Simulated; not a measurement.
Entries from a set of simulations; values are calculated unless marked as measured.

```
! title: Ti2CO2 monolayer: the cell at rest
! method: DFT LDA, scalar-relativistic, plane waves, PAW
! program: unnamed code
! settings of one run: cutoff 420 eV, 18×18×1 k-mesh, fixed occupations
! cost: 4 runs, 58 s in all on 4 threads of Arm Neoverse V1, shared host (the runs of this entry)
! notes: This run has no spin polarisation, although Ti can carry a moment. Values taken over the cell’s volume include its vacuum. The starting cell was built on a prototype and not taken from a measurement.
! space group after relaxation (within 0.01 Å): P-3m1
! lattice constant a: 2.977 Å
! lattice constant b: 2.977 Å
! area per atom: 1.53 Å²
! gap on the k-mesh: 0.265 eV
CELL_PARAMETERS angstrom
2.97654 0.00000 0.00000
-1.48827 2.57776 0.00000
0.00000 0.00000 32.60000
ATOMIC_POSITIONS crystal
C 0.00000 0.00000 0.30675
Ti 0.33333 0.66667 0.34626
Ti 0.66667 0.33333 0.26724
O 0.66667 0.33333 0.37355
O 0.33333 0.66667 0.23995
```

[Logs are printed without paths, hosts, clocks, repeated set-up lines and the standing remarks that a program may print on its own settings, such as how far it seeks lower states.]

[Hosts, paths, dates, database ids (printed as entryN), source tags and the programs' standing remarks are cut or masked in the printed files.]
